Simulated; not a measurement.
# Simulated STM of Ru(0001)-(2x1)-Se, fcc site, part 3 of 3

Wanted: filled- and empty-state images of Ru(0001)-(2x1)-Se, fcc site.

Plane-wave DFT, PBE-D3(BJ), built-in PAW (the session's first sound run).

So far. Step 2 (Relaxation): The work function of the upper face is 4.42 eV. Step 3 (Band densities for the images): Over the biases and setpoints the corrugation runs from 0.29 to 1.2 Å.

### Step 4. A changed input

Level of this step: plane-wave DFT, PBE-D3(BJ), built-in PAW; Tersoff-Hamann images.

A run with a changed input: it repeats the earlier run that gave the images with kpoints.mp_grid.grid from [12, 24, 1] to [3, 6, 1]; its output block differs too.

Input file input.yaml:

```yaml
crystal:
  lattice:
    - [5.4, 0.0, 0.0]
    - [1.35, 2.3382685902, 0.0]
    - [0.0, 0.0, 25.6352504499]
  atoms:
    - { symbol: Ru, position: [0.33333333, 0.66666667, 0.3315746814] }
    - { symbol: Ru, position: [0.83333333, 0.66666667, 0.3315746814] }
    - { symbol: Ru, position: [0.0, 0.0, 0.4149910695] }
    - { symbol: Ru, position: [0.5, 0.0, 0.4149910695] }
    - { symbol: Ru, position: [0.3341865806, 0.6658134194, 0.4984330822] }
    - { symbol: Ru, position: [0.8350607794, 0.6649392206, 0.4971176688] }
    - { symbol: Ru, position: [-0.0009984866, 0.0009984866, 0.5804709671] }
    - { symbol: Ru, position: [0.498247294, 0.001752706, 0.5793559351] }
    - { symbol: Se, position: [0.1962768358, 0.3037231642, 0.6572807927] }
kpoints:
  mp_grid: { grid: [3, 6, 1] }
hamiltonian:
  xc: pbe
  dispersion: d3bj
scf:
  occupations: { method: fermi_dirac, width: 0.05 }
  convergence: { dr2_threshold: 1.0e-09 }
  n_extra_bands: 20
efield:
  axis: 3
  dipole_correction: true
  ramp_position: 0.97
  ramp_width: 0.06
output:
  band_densities: [{ e_range: [-0.5, 0] }, { e_range: [0, 0.5] }]
  write_potential: true
  write_density: true
  volumetric_format: npy
```

Launch:

```
> dft run input.yaml --threads 4 --pin off --max-ram 6144MiB --backend cpu --events-out ev --progress --plain --runs-dir out
```

Numbers of over 12 decimals in the logs are rounded to 6 here.

Output:

```text
[...]
Crystal: 9 atoms, lattice volume = 323.687 Å³
Basis set: ecut = 420 eV, 6327 PW (Γ)
Bands: 92, of which v1, the nominal top of the filled ones, is band 72 counted from 1 (71 counted from 0)
Symmetry: 2 space group operations
[...]
k-points: 8 of 18 (time reversal used)
[...]
SCF iter   1: F=—  HF=-52500.535596 eV  |F-HF|=—  |Δ(HF+E_count)|=         —  Δρ=2.00e-2  dr2=1.84e1  ethr=1.77e-3  p=0.110 e·Å  D=6.14e-2 V/Å  ΔV_dip=-1.57 eV  dr2_dipole=6.12e0  V_vac-E_F(+/−)=3.28/4.86 eV  ⟨swp⟩=7.6  Hψ=3045  notcnv=0  defer=18
[...]
SCF iter  12: F=-52500.164435 eV  HF=-52500.164435 eV  |F-HF|=7.28e-10  |Δ(HF+E_count)|=   2.04e-9  Δρ=2.93e-7  dr2=3.00e-10  ethr=1.00e-12  p=0.040 e·Å  D=2.25e-2 V/Å  ΔV_dip=-0.58 eV  dr2_dipole=4.32e-17  V_vac-E_F(+/−)=4.32/4.90 eV  ⟨swp⟩=14.4  Hψ=2706  notcnv=0
SCF 1 converged in 12 iterations: F = -52500.164435 eV  dr2 = 3.00e-10
[...]
SCF converged after 12 iterations
Free energy (F): -52500.164435 eV
[...]
Internal energy: -52500.097274 eV  (E = F + TS)
E sigma→0 (E₀):  -52500.130855 eV
Entropy (-TS):   -0.067160 eV (-7.462 meV/atom)
Fermi energy:    5.902897 eV
Dipole field:    D = 0.022488 V/Å  (p = 0.040226 e·Å, saw-weighted, corrected)
Work function:   Φ+ = 4.3208 eV   Φ− = 4.8972 eV
[...]
--- Band table (eV; the first three rows and the last of 8) ---
  k-point 0: bands = [... 68 lower, 5.0499, 5.6444, 5.8872, 5.9026, 5.9801, 6.6359, 6.6520, 6.6748, ... 16 higher]
  k-point 1: bands = [... 68 lower, 4.6879, 4.7990, 4.9431, 5.1951, 5.2960, 5.7389, 6.1136, 6.2054, ... 16 higher]
  k-point 2: bands = [... 68 lower, 5.4217, 5.5397, 5.8830, 6.0595, 6.1748, 6.2006, 6.3713, 6.6112, ... 16 higher]
  k-point 7: bands = [... 68 lower, 4.9441, 5.0670, 5.3005, 5.3711, 5.7254, 5.8838, 6.0068, 6.3577, ... 16 higher]
--- Band densities, each state counted as filled ---
  window                                       electrons  max residual (eV)  cut levels
  e_range: [-0.5, 0]                            3.333333             5.7e-6           0
  e_range: [0, 0.5]                             5.666667             3.9e-5           0
```

The job ended after 7.8 s (4 threads of Intel Xeon Platinum 8559C (Emerald Rapids), shared host; peak memory 1 GiB).

| quantity | this run | earlier run | difference |
| --- | --- | --- | --- |
| work function, upper face (eV) | 4.321 | 4.420 | -0.099 |
| work function, lower face (eV) | 4.897 | 5.026 | -0.13 |
| dipole along the normal (e·Å) | 0.04023 | 0.04231 | -0.0021 |
| decay constant at -0.5 V (Å⁻¹) | 1.371 | 1.283 | 0.088 |
| corrugation at -0.5 V, setpoint from 2.5 Å (Å) | 1.220 | 1.059 | 0.16 |
| decay constant at +0.5 V (Å⁻¹) | 1.176 | 1.175 | 4.7e-4 |
| corrugation at +0.5 V, setpoint from 2.5 Å (Å) | 1.168 | 1.164 | 0.0041 |

What moves beyond 0.01 in its unit (for the dipole 0.5 % and 5e-5 e·Å, for corrugations under 0.1 Å a tenth of their size): corrugation at -0.5 V, setpoint from 2.5 Å (+0.161 Å), work function, lower face (-0.129 eV), work function, upper face (-0.0991 eV), dipole along the normal (-0.00208 e·Å) and decay constant at -0.5 V (+0.088 Å⁻¹).

The change shows in the results, which are not taken further.

### Step 5. A changed input

An input spoilt on purpose, to show how the run answers: it repeats the earlier run that gave the images with efield.ramp_width from 0.06 to 0.9, and scf.max_iter set to 80; its output block differs too.

Edit input.yaml of step 4 so:

```diff
@@ -16,3 +16,3 @@
 kpoints:
-  mp_grid: { grid: [3, 6, 1] }
+  mp_grid: { grid: [12, 24, 1] }
 hamiltonian:
@@ -24,2 +24,3 @@
   n_extra_bands: 20
+  max_iter: 80
 efield:
@@ -28,3 +29,3 @@
   ramp_position: 0.97
-  ramp_width: 0.06
+  ramp_width: 0.9
 output:
```

Output:

```text
scf.n_extra_bands = 20 over 72 filled bands (N_el = 144.0): the run solves 92 bands
Engine: dft, x86_64-unknown-linux-gnu
Pseudopotentials: kind: paw
Pseudopotential: Ru, paw, valence charge 16, recommended cutoff 420 eV (normal), Ru.paw
Pseudopotential: Se, paw, valence charge 16, recommended cutoff 420 eV (normal), Se.paw
Functional definition: PBE
  parameter kappa = 0.804
  parameter beta = 0.066725
  exchange = pbe_x(kappa = kappa, mu = beta*pi^2/3)
  correlation = pbe_c(beta = beta)
Crystal: 9 atoms, lattice volume = 323.687 Å³
Basis set: ecut = 420 eV, 6327 PW (Γ)
Bands: 92, of which v1, the nominal top of the filled ones, is band 72 counted from 1 (71 counted from 0)
Symmetry: 2 space group operations
Space group: Pm (ITA 6), of the structure as read, at distance tolerance 6.9e-5 Å
k-points: 85 of 288 (time reversal used)
Non-local potential: Ru, projectors of the file, l = 0: 3, l = 1: 2, l = 2: 2, l = 3: 1
Non-local potential: Se, projectors of the file, l = 0: 2, l = 1: 2, l = 2: 3, l = 3: 1
PAW form: soft (Blöchl's): semilocal exchange-correlation on the pseudo side does not see the compensation charge
PAW one-centre angular grid: Ru, 590 points (default); XC on 64 Gauss nodes
PAW one-centre angular grid: Se, 590 points (default); XC on 64 Gauss nodes
Initial density: superposition of atomic densities (neutral atoms: chi_scale 0, normalization atom), corrected by the library's trained network
Initial wavefunctions: pseudopotential atomic-orbital guess
Functional: x = pbe(κ = 0.804, μ = 0.219515), c = pbe(β = 0.066725)
Error: efield: ion 0 (Ru) at fractional coordinate 0.3316 along the field axis lies inside the sawtooth ramp with 2 of the planes that the density is read on at each end, [0.9589, 0.8811] — the ramp must sit in vacuum (an ion there feels the fictitious reversed slope); set or move the ramp (efield.ramp_position / ramp_width) or move the geometry
```

It took 0.58 s on 4 threads; peak memory 1.1 GiB.

The input was rejected at the start.

The program's message: “Error: efield: ion 0 (Ru) at fractional coordinate 0.3316 along the field axis lies inside the sawtooth ramp with 2 of the planes that the density is read on at each end, [0.9589, 0.8811] — the ramp m …”

The fault put into the input: a ramp so wide that it reaches the atoms.

### Step 6. Results

| Property | Result |
| --- | --- |
| work function | 4.42 eV |
| filled states, sample bias -0.1 V, setpoint the mean density at 2.5 Å | corrugation 1.1 Å, highest 0.8 Å off the nearest upper atom (Se) |
| filled states, sample bias -0.1 V, setpoint the mean density at 4 Å | corrugation 0.47 Å, highest 1.4 Å off the nearest upper atom (Se) |
| filled states, sample bias -0.5 V, setpoint the mean density at 2.5 Å | corrugation 1.1 Å, highest 1.4 Å off the nearest upper atom (Se) |
| filled states, sample bias -0.5 V, setpoint the mean density at 4 Å | corrugation 0.43 Å, highest 1.3 Å off the nearest upper atom (Se) |
| filled states, sample bias -1 V, setpoint the mean density at 2.5 Å | corrugation 1.1 Å, highest over Se |
| filled states, sample bias -1 V, setpoint the mean density at 4 Å | corrugation 0.45 Å, highest over Se |
| empty states, sample bias +0.1 V, setpoint the mean density at 2.5 Å | corrugation 1.1 Å, highest 1.3 Å off the nearest upper atom (Se) |
| empty states, sample bias +0.1 V, setpoint the mean density at 4 Å | corrugation 0.48 Å, highest 1.4 Å off the nearest upper atom (Se) |
| empty states, sample bias +0.5 V, setpoint the mean density at 2.5 Å | corrugation 1.2 Å, highest over Se |
| empty states, sample bias +0.5 V, setpoint the mean density at 4 Å | corrugation 0.41 Å, highest over Se |
| empty states, sample bias +1 V, setpoint the mean density at 2.5 Å | corrugation 0.84 Å, highest over Se |
| empty states, sample bias +1 V, setpoint the mean density at 4 Å | corrugation 0.29 Å, highest over Se |

The bright spots lie over a point to the side of Se or, by bias and height, over a site between the upper atoms or, by bias and height, over Se in the filled states and over a site between the upper atoms or, by bias and height, over Se in the empty states, with corrugations from 0.29 to 1.2 Å. Between 3 and 5 Å the density falls as exp(−2κz) with κ from 1.15 to 1.29 Å⁻¹, so the current drops by a factor of 9.9 to 13 per ångström. Windows of 0.1 eV or less hold few states of the mesh, so their images are sensitive to sampling. The Tersoff-Hamann model takes an s-wave tip and leaves out forces between tip and sample. Images nearer than 3 Å are at the edge of what it can describe. The in-plane cell was held at the value typed in, not relaxed. Spin-orbit coupling is left out, which matters for the bands of elements this heavy.

[Logs are printed without paths, hosts, clocks, repeated set-up lines and the standing remarks that a program may print on its own settings, such as how far it seeks lower states.]

[Hosts, paths, dates, database ids (printed as entryN), source tags and the programs' standing remarks are cut or masked in the printed files.]
